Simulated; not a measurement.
# What BiSb (model cell, started as rocksalt type) distorts into, part 3 of 3

Which phase does BiSb (model cell, started as rocksalt type) fall into along its unstable mode, and how much energy does it gain?

DFT PBE, scalar-relativistic, plane waves, PAW.

So far. Step 5 (Energy along the mode, all amplitudes (two of the runs …): The lowest of the steps tried is at 0.22 Å, 27.0 meV/atom below the parent; the bottom of the well need not coincide with a step. Step 7 (The new phase in its own primitive cell): The largest force component left is 0.52 meV/Å and the pressure is -0.003 GPa, within the tolerances set. The cell now holds 34.42 Å³/atom. The relaxed cell has a = 4.488, c = 11.840 Å (conventional setting).

The structure was built from a prototype and need not be the compound's stable phase.

In doubt: the program warns that the response may not be converged on this k-mesh, which bears on the force constants and all frequencies.

## (8) Modes of the new phase, k-mesh 9×9×9, occupations fixed

A relaxed structure may still be a saddle point, so its zone-centre modes are computed. The response to a homogeneous field gives the Born charges and the dielectric tensor.

Contents of input.yaml:

```yaml
crystal:
  lattice:
    - [2.2438962605, 1.2955141101, 3.9465537224]
    - [-2.2438962605, 1.2955141101, 3.9465537224]
    - [0.0, -2.5910282201, 3.9465537224]
  atoms:
    - { symbol: Bi, position: [0.0127205359, 0.0127205359, 0.0127205359] }
    - { symbol: Sb, position: [0.4789909977, 0.4789909977, 0.4789909977] }
kpoints:
  mp_grid: { grid: [9, 9, 9] }
hamiltonian:
  xc: pbe
scf:
  occupations: { method: fixed }
output:
  eigenvalues: true
phonons:
  method: dfpt
  dielectric: true
  rigid_motions: translations
```

Command:

```sh
> dft run input.yaml --threads 4 --pin off --max-ram 7168MiB --backend cpu --events-out ev --progress --plain --runs-dir out
```

Numbers of over 12 decimals in the logs are rounded to 6 here.

Output:

```text
[...]
Crystal: 2 atoms, lattice volume = 68.836 Å³
Basis set: ecut = 420 eV, 1321 PW (Γ), exchange–correlation on 64×64×64 points (8 copies of the dense FFT grid, shifted against one another)
Bands: 19, of which v1, the nominal top of the filled ones, is band 15 counted from 1 (14 counted from 0)
Symmetry: 6 space group operations
k-points: 205 of 729 (irreducible under 2 space group operations, time reversal used)
[...]
SCF iter   1: F=—  HF=-18881.062344 eV  |F-HF|=—  |Δ(HF+E_count)|=         —  Δρ=1.46e-3  dr2=1.70e-3  ethr=1.77e-3  ⟨swp⟩=5.0  Hψ=16471  notcnv=0  defer=400
[...]
SCF iter   9: F=-18881.060459 eV  HF=-18881.060459 eV  |F-HF|=0.00e0  |Δ(HF+E_count)|=  5.24e-10  Δρ=2.54e-7  dr2=3.58e-11  ethr=1.00e-12  ⟨swp⟩=8.0  Hψ=28350  notcnv=0
SCF 1 converged in 9 iterations: F = -18881.060459 eV  dr2 = 3.58e-11
[...]
NSCF: frozen V_eff on 205 k-points
[...]
DFPT response loops at Γ: preconditioner auto → Resta (q_TF=auto, 2.376 Å⁻¹)  ε∞=14.1 (no band partly filled); β = 1.00, the filter's whole step (`scf.mixing.beta` (0.50) is not read by the response loops at its default; to damp them type it under 1.00, their step now; it binds the ground state too); Broyden in place of MSR1
── the response to a field inside a basis, on 16×16×16 k-points: an SCF that follows is theirs, and a resumed run solves both again ──
Bands: 16, of which v1, the nominal top of the filled ones, is band 15 counted from 1 (14 counted from 0)
k-points: 408 of 4096 (time reversal used)
[...]
Eigensolver: Dense (408 Hₖ)
SCF iter   1: F=—  HF=-18881.049180 eV  |F-HF|=—  |Δ(HF+E_count)|=         —  Δρ=2.68e-4  dr2=8.89e-5  ethr=1.00e-1
[...]
SCF iter   5: F=-18881.049160 eV  HF=-18881.049160 eV  |F-HF|=4.80e-9  |Δ(HF+E_count)|=   2.28e-8  Δρ=4.68e-6  dr2=6.45e-9  ethr=8.61e-10
SCF 1 converged in 5 iterations: F = -18881.049160 eV  dr2 = 6.45e-9
[...]
WARN: field response: inside a basis, on 16×16×16 points, no mesh in reach settles it: take ε∞, Z* and everything formed from them with what they may err, as stated (eps_inf_uncertainty, zstar_uncertainty_e), and compare with field_mesh: kpoints on a denser kpoints.mp_grid
WARN: field response: ε∞ stands inside a basis, on 16×16×16 points; the force constants stand on the 9×9×9 k-mesh, whose period is 3.44 times the interband length at k = (0.3333, 0.3333, 0.4444), direct gap 0.743 eV, under 14: take them and everything formed from them as unconverged, and compare with a denser kpoints.mp_grid
SCF converged after 9 iterations
Free energy (F): -18881.060459 eV
[...]
Internal energy: -18881.060459 eV  (E = F + TS)
E sigma→0 (E₀):  -18881.060459 eV
Fermi energy:    8.886990 eV
[...]
--- Band table (eV; the first three rows and the last of 205) ---
  k-point 0: bands = [... 11 lower, 2.8589, 7.4560, 7.7568, 7.7568, 11.3531, 11.8805, 11.8805, 14.6284]
  k-point 1: bands = [... 11 lower, 2.5396, 7.5065, 7.7336, 7.7815, 11.2016, 11.4934, 11.6109, 14.1444]
  k-point 2: bands = [... 11 lower, 1.7450, 7.5174, 7.6885, 7.9685, 10.4777, 10.8950, 11.0011, 14.1511]
  k-point 204: bands = [... 11 lower, 0.2575, 6.7556, 7.8792, 8.5400, 9.8900, 10.1579, 11.5054, 15.5840]
--- Phonons (Γ-DFPT): 4 representative perturbations + reference, on 205 of 729 k-points (Σ response iterations 12) ---
  k mesh reduced under 2 symmetry operations, with k and −k counted as one. Each operation leaves every solved perturbation unchanged. A smaller set is not considered because the run solves the response to a homogeneous field
  ASR residual: 2.837e-4 → 0.000e0 eV/Å²; symmetrization residual: 4.123e-5 eV/Å²
  ASR residual per site (eV/Å²): 2.84e-4 3.39e-5
  Γ frequencies (cm⁻¹): 0.00 0.00 0.00 91.68 91.68 124.68
  ε∞ (high-frequency dielectric tensor):
      114.699874     0.000000    -0.000000
        0.000000   114.699874    -0.000000
       -0.000000    -0.000000    68.506534
  ε⁰ (static dielectric tensor: ions relaxed, cell fixed):
      142.864916     0.000000    -0.000000
        0.000000   142.864916    -0.000000
       -0.000000    -0.000000    68.751063
  ε⁰ − ε∞ (ionic part):
       28.165043     0.000000    -0.000000
        0.000000    28.165043    -0.000000
       -0.000000    -0.000000     0.244529
  softest optical mode at Γ: 91.68 cm⁻¹; the repairs (sum rule, projections) moved no ω² at Γ by more than (0.96 cm⁻¹)²
  Born effective charges Z* (e; rows j = field, columns β = displacement):
    site 0:
         5.04768    0.00000   -0.00000
         0.00000    5.04768   -0.00000
        -0.00000   -0.00000    0.63963
    site 1:
        -5.04768   -0.00000    0.00000
        -0.00000   -5.04768    0.00000
         0.00000    0.00000   -0.63963
  Z* charge neutrality: 9.865e-2 e pre-enforcement
  solved inside a basis spanned on kpoints, on 16×16×16 k-points, which do not settle them: ε∞ is read to err by 3.2e3, Z* by 1.4e2 e (field_mesh: kpoints solves on kpoints); Z* is corrected for what the basis lacks
  optical modes at Γ without the LO–TO term, one row a degenerate level:
      ω (cm⁻¹)  modes    IR ((D/Å)²/amu)
         91.68      2            15.2811
        124.68      1             0.1227
  optical modes at Γ + LO–TO along q̂ = [1.0000, 0.0000, 0.0000]:
      ω (cm⁻¹)  modes    IR ((D/Å)²/amu)
         91.68      1             7.6405
        102.32      1             7.6405
        124.68      1             0.1227
  optical modes at Γ + LO–TO along q̂ = [0.0000, 1.0000, 0.0000]:
      ω (cm⁻¹)  modes    IR ((D/Å)²/amu)
         91.68      1             7.6405
        102.32      1             7.6405
        124.68      1             0.1227
  optical modes at Γ + LO–TO along q̂ = [0.0000, 0.0000, 1.0000]:
      ω (cm⁻¹)  modes    IR ((D/Å)²/amu)
         91.68      2            15.2811
        124.91      1             0.1227
```

Wall time 1.7 min (4 threads of Arm Neoverse V2, shared host); peak memory 1.7 GiB; 6.5 min of CPU time.

Numbers from this step:

| Item | Value |
| --- | --- |
| sum-rule residual before enforcement | 2.84e-4 eV/Å² |
| miss of the charge sum rule | 0.09865 e |
| estimated error of the dielectric tensor | 3191 |
| estimated error of the Born charges | 141.7 e |
| point group | 3m |
| highest optical mode at the zone centre (no LO-TO term) | 124.7 cm⁻¹ |
| lowest optical zone-centre mode | 91.68 cm⁻¹ |
| mean high-frequency dielectric constant | 99.30 |
| largest Born charge (third of the trace) | 3.578 e |
| mean static dielectric constant | 118.2 |
| top of the zone-centre spectrum with the field | 124.9 cm⁻¹ |

Patterns of degenerate modes are one choice out of their space. The modes at Γ (shares of kinetic energy by element, %):

```csv
mode,frequency (cm⁻¹),symmetry,Bi %,Sb %
1,0.0,acoustic,63,37
2,0.0,acoustic,63,37
3,0.0,acoustic,63,37
4,91.7,E,37,63
5,91.7,E,37,63
6,124.7,A1,37,63
```

Displacements in mode 5 (91.7 cm⁻¹), the largest set to 1:
```
Bi1  0.00 -0.58  0.00
Sb2  0.00  1.00  0.00
```

Displacements in mode 6 (124.7 cm⁻¹), the largest set to 1:
```
Bi1  0.00  0.00 -0.58
Sb2  0.00  0.00  1.00
```

High-frequency dielectric tensor, which the program warns is not settled by the k meshes in reach. Tensor:

|  | x | y | z |
| --- | --- | --- | --- |
| x | 114.7 | 0 | 0 |
| y | 0 | 114.7 | 0 |
| z | 0 | 0 | 68.51 |

Static dielectric tensor, which the program warns is not settled by the k meshes in reach. Tensor:

|  | x | y | z |
| --- | --- | --- | --- |
| x | 142.9 | 0 | 0 |
| y | 0 | 142.9 | 0 |
| z | 0 | 0 | 68.75 |

Optical modes at the zone centre, without and with the macroscopic field of the longitudinal modes; each column is sorted by frequency, so a row need not hold one and the same mode. Modes with and without the field, by row:

```
rank among optical modes  no field (cm⁻¹)  q along (1, 0, 0) (cm⁻¹)  q along (0, 0, 1) (cm⁻¹)
                       1             91.7                      91.7                      91.7
                       2             91.7                     102.3                      91.7
                       3            124.7                     124.7                     124.9
```

Born charge (rows field, columns displacement) (e), principal values of the symmetric part by kind of site:

| atom | atoms with these values | low | middle | high | mean |
| --- | --- | --- | --- | --- | --- |
| Bi1 | 1 | 0.64 | 5.05 | 5.05 | 3.58 |
| Sb2 | 1 | -5.05 | -5.05 | -0.64 | -3.58 |

In full for Sb2:

```
-5.05  0.00  0.00
 0.00 -5.05  0.00
 0.00  0.00 -0.64
```

Transverse modes. Lines of the infrared spectrum (strongest = 100):

```csv
position (cm⁻¹),label,relative intensity
92,E,100
125,A1,0.8
```

Before it was imposed, the acoustic sum rule was missed by 2.8e-4 eV/Å² and the charge sum rule by 0.099 e. The charge miss is large and points to the mesh or the basis. The lowest optical mode is real, 91.7 cm⁻¹.

The log warns of the k mesh: “the force constants stand on the 9×9×9 k-mesh, whose period is 3.44 times the interband length at k = (0.3333, 0.3333, 0.4444), direct gap 0.743 eV, under 14: take them and everything formed from them as unconverged”.

## (9) Results

- unstable mode of the parent: q = (0, 0, 0), 109i cm⁻¹
- depth at the lowest point sampled: 27.0 meV/atom
- largest atomic shift at that point: 0.22 Å
- space group reached (within 0.01 Å): R3m
- energy gained over the parent (first relaxation, on the mesh of the frozen mode): 45.3 meV/atom
- volume per atom, phase reached: 34.4 Å³
- gap on the k-mesh, phase reached: 0.300 eV
- lowest optical zone-centre mode, phase reached: 91.7 cm⁻¹
- highest optical mode at the zone centre (no LO-TO term), phase reached: 125 cm⁻¹

What this shows: Along this mode the structure falls into R3m, 45.3 meV/atom below the parent. At the parent's cell the well is 26.98 meV/atom deep on the steps tried, with its lowest point at a shift of 0.22 Å. Relaxing atoms and cell changes the gain by +18.34 meV/atom against the lowest step (energies at zero smearing). The new phase has no imaginary mode at the zone centre of its cell; other wavevectors were not checked. Of the 3 patterns followed to their end from this parent, this one reaches the lowest energy. Each path keeps the symmetry of its pattern, so a lower phase may lie along a pattern not tried. With the field response the log warns that the k mesh is coarse for the force constants too, so the frequencies may not be converged. With no gap, or one that is small against the smearing, the frequencies hang on the k mesh and the smearing, most of all near Kohn anomalies. In at least one run the field response is not settled by the k meshes in reach, so its dielectric tensor, Born charges and longitudinal modes are rough. Spin-orbit coupling is left out, which can matter for the heavy elements here. A phonon run warned that its eigensolver left some bands unconverged in a pass. The starting cell was built on a prototype and not taken from a measurement, so the phase need not exist.

[Logs are printed without paths, hosts, clocks, repeated set-up lines and the standing remarks that a program may print on its own settings, such as how far it seeks lower states.]

[Hosts, paths, dates, database ids (printed as entryN), source tags and the programs' standing remarks are cut or masked in the printed files.]
